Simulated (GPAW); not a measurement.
# Screening of a field by Bi2Se3 quintuple layer monolayer, part 2 of 2

How does Bi2Se3 quintuple layer monolayer screen a perpendicular field?

GPAW 26.7.0; GPAW, PAW setups; layer in a repeated cell with vacuum, relaxation of atoms and in-plane cell (the session's first sound run).

So far. Step 8 (In a field): The dipole is now 0.0746 e Å, against -4.0e-4 in the run without a field. Step 9 (Field on): The dipole is now 0.149 e Å, against -4.0e-4 in the run without a field.

### Step 10. Field on

Level of this step: GPAW, PAW setups; slab in vacuum (GPAW).

File run.py:

```python
import json
import numpy as np
from ase import Atoms
from gpaw import GPAW, PW
from gpaw.external import ConstantElectricField

slab = Atoms(
    ['Se', 'Bi', 'Se', 'Bi', 'Se'],
    positions=[
        [0.00000, 2.41480, 8.00000],
        [2.09128, 1.20740, 9.56124],
        [-0.00000, -0.00000, 11.51539],
        [0.00000, 2.41480, 13.46953],
        [2.09128, 1.20740, 15.03077]],
    cell=[[4.18256, -0.0, 0.0], [-2.09128, 3.62221, 0.0], [0.0, 0.0, 23.0308]],
    pbc=[True, True, False])

slab.calc = GPAW(mode=PW(400), xc='PBE', kpts={'size': (9, 9, 1), 'gamma': True},
                 occupations={'name': 'fermi-dirac', 'width': 0.05}, nbands='160%',
                 convergence={'density': 1e-05}, maxiter=200,
                 poissonsolver={'dipolelayer': 'xy'},
                 external=ConstantElectricField(0.3, [0, 0, 1]),
                 symmetry={'tolerance': 1e-3}, txt='slab.txt')
result = {}
energy = slab.get_potential_energy()
fermi = slab.calc.get_fermi_level()
v = slab.calc.get_electrostatic_potential().mean((0, 1)) - fermi
n = slab.calc.get_pseudo_density().mean((0, 1))
L = slab.cell[2, 2]
z = np.arange(len(v)) * L / len(v)
low, high = slab.positions[:, 2].min(), slab.positions[:, 2].max()
below, above = np.interp([low - 5.8, high + 5.8], z, v)
slopes = [np.interp(x, z, np.gradient(v, z)) for x in (low - 5.8, high + 5.8)]
eps = np.array([[slab.calc.get_eigenvalues(k, s) for k in range(len(slab.calc.get_ibz_k_points()))]
                for s in range(slab.calc.get_number_of_spins())]) - fermi
top, bottom = eps[eps < 0].max(), eps[eps > 0].min()
dipole = slab.get_dipole_moment()[2]
print(f'energy {energy:.4f} eV, Fermi level {fermi:.4f} eV, dipole {dipole:.5f} e A')
print(f'potential 5.8 A off the faces, from the Fermi level: lower {below:.4f} eV, upper {above:.4f} eV')
print(f'slope of the potential there: lower {slopes[0]:.5f}, upper {slopes[1]:.5f} eV/A')
print(f'nearest levels on the mesh: {top:.4f} and {bottom:.4f} eV')
print('magnetic moment', round(slab.get_magnetic_moment(), 3))
result.update(energy=energy, fermi=fermi, dipole=dipole, below=below, above=above, slopes=slopes, edges=[top, bottom],
              z=z.tolist(), v=v.tolist(), n=n.tolist(), positions=slab.positions.tolist(),
              forces=slab.get_forces(apply_constraint=False).tolist(), moments=slab.get_magnetic_moments().tolist())
json.dump(result, open('result.json', 'w'))
```

Run with:

```console
> OMP_NUM_THREADS=1 OPENBLAS_NUM_THREADS=1 python run.py
```

Output:

```text
energy -21.6639 eV, Fermi level -0.9117 eV, dipole 0.22394 e A
potential 5.8 A off the faces, from the Fermi level: lower 6.8293 eV, upper 4.1545 eV
slope of the potential there: lower -0.00003, upper 0.00001 eV/A
nearest levels on the mesh: -0.4980 and 0.3564 eV
magnetic moment 0.0
```

Elapsed: 4.2 min, on 1 thread of Intel Xeon Platinum 8259CL at 2.50GHz (Skylake/Cascade Lake), shared host; peak memory 0.45 GiB.

The electrostatic potential energy of an electron (without an applied field's), less the Fermi level, planar mean oscillates, so the rows of the table below give means over windows of 1 Å about each position, cut where the curve ends. Its maxima inside the range that stand out by 2 % of the span (Å: eV): 2.5: 6.83, 8.6: -3.24, 10.7: -0.148, 12.4: -0.645, 14.3: -4.87. Its minima: 8.0: -10.4, 9.6: -13.8, 11.5: -11.0, 13.4: -14.9, 15.0: -12.4.

Table of electrostatic potential energy of an electron (without an applied field's), less the Fermi level, planar mean by z; means over each step:

```csv
z (Å),"electrostatic potential energy of an electron (without an applied field's), less the Fermi level, planar mean (eV)"
0,6.33
1,6.83
2,6.83
3,6.83
4,6.83
5,6.82
6,6.68
7,4.20
8,-6.89
9,-7.04
10,-7.58
11,-4.03
12,-4.62
13,-8.02
14,-8.76
15,-9.00
16,1.51
17,4.02
18,4.15
19,4.15
20,4.15
21,4.15
22,4.15
```

The dipole is now 0.224 e Å, against -4.0e-4 in the run without a field.

### Step 11. The series

The members are put on one axis.

This step: induced dipole against applied field (GPAW 26.7.0).

Table of dipole along the normal by field:

```csv
field (V/Å),dipole along the normal (e·Å)
-0.200,-0.149
-0.100,-0.0746
-0.050,-0.0373
0.000,-4.0e-4
0.050,0.0373
0.100,0.0746
0.200,0.149
0.300,0.224
```

### Step 12. A changed run

One more run, with changed settings.

This step: GPAW, PAW setups; slab in vacuum (GPAW 26.7.0).

run.py: that of step 10 with these lines changed.

```diff
@@ -4,3 +4,2 @@
 from gpaw import GPAW, PW
-from gpaw.external import ConstantElectricField
 
@@ -19,5 +18,4 @@
                  occupations={'name': 'fermi-dirac', 'width': 0.05}, nbands='160%',
-                 convergence={'density': 1e-05}, maxiter=200,
+                 convergence={'density': 1e-05}, maxiter=100,
                  poissonsolver={'dipolelayer': 'xy'},
-                 external=ConstantElectricField(0.3, [0, 0, 1]),
                  symmetry={'tolerance': 1e-3}, txt='slab.txt')
@@ -31,4 +29,4 @@
 low, high = slab.positions[:, 2].min(), slab.positions[:, 2].max()
-below, above = np.interp([low - 5.8, high + 5.8], z, v)
-slopes = [np.interp(x, z, np.gradient(v, z)) for x in (low - 5.8, high + 5.8)]
+below, above = np.interp([low - 1.0, high + 1.0], z, v)
+slopes = [np.interp(x, z, np.gradient(v, z)) for x in (low - 1.0, high + 1.0)]
 eps = np.array([[slab.calc.get_eigenvalues(k, s) for k in range(len(slab.calc.get_ibz_k_points()))]
@@ -38,3 +36,3 @@
 print(f'energy {energy:.4f} eV, Fermi level {fermi:.4f} eV, dipole {dipole:.5f} e A')
-print(f'potential 5.8 A off the faces, from the Fermi level: lower {below:.4f} eV, upper {above:.4f} eV')
+print(f'potential 1.0 A off the faces, from the Fermi level: lower {below:.4f} eV, upper {above:.4f} eV')
 print(f'slope of the potential there: lower {slopes[0]:.5f}, upper {slopes[1]:.5f} eV/A')
```

Output:

```text
energy -21.6304 eV, Fermi level -0.9093 eV, dipole -0.00040 e A
potential 1.0 A off the faces, from the Fermi level: lower 3.6570 eV, upper 3.6631 eV
slope of the potential there: lower -5.42131, upper 5.42175 eV/A
nearest levels on the mesh: -0.4979 and 0.3577 eV
magnetic moment 0.0
```

It took 72 s on 1 thread; peak memory 0.26 GiB.

The run finished. A setting was moved off its sound value on purpose, so it serves as a test and not as the result.

The fault put into the input: the potential probed 1 A off the face (probe = 1.0).

### Step 13. What came out

- work function, upper and lower face (Fermi level placed in the gap by the smearing): 5.490 and 5.483 eV
- ionisation energy from the upper face (highest filled level on the mesh): 5.99 eV
- electron affinity from the upper face (lowest empty Kohn-Sham level on the mesh): 5.13 eV
- dipole along the normal: -4.0e-4 e Å
- induced dipole per field: 0.746 e Å per V/Å
- out-of-plane polarisability per area, α/(ε0 A): 8.91 Å

In words: The field induces 0.746 e Å per V/Å, a polarisable thickness α/(ε0 A) of 8.91 Å beside 7.03 Å between the outermost nuclei. A perfect conductor would give the distance between its two image planes; a dielectric of thickness t gives t(1 - 1/ε). The levels nearest the Fermi level on the mesh lie 0.856 eV apart, so the slab is gapped there: the smearing puts the Fermi level inside the gap, and from either face the ionisation energy is the work function plus 0.50 eV. Both are Kohn-Sham levels on the mesh, and semilocal gaps are too small, so the affinity tends to come out too large and the ionisation energy too small. The induced dipole is linear in the field over this range. With elements this heavy, spin-orbit coupling can move band edges by tenths of an eV. The small printed dipole stands for a step of 4.8 meV from the lower to the upper face, and the probes find 6.3 meV; values this small are near the numerical noise of both. The layer's cell and atoms come from the relaxation; spin-orbit coupling and temperature are left out.

[Logs are printed without paths, hosts, clocks, repeated set-up lines and the standing remarks that a program may print on its own settings, such as how far it seeks lower states.]

[Hosts, paths, dates, database ids (printed as entryN), source tags and the programs' standing remarks are cut or masked in the printed files.]
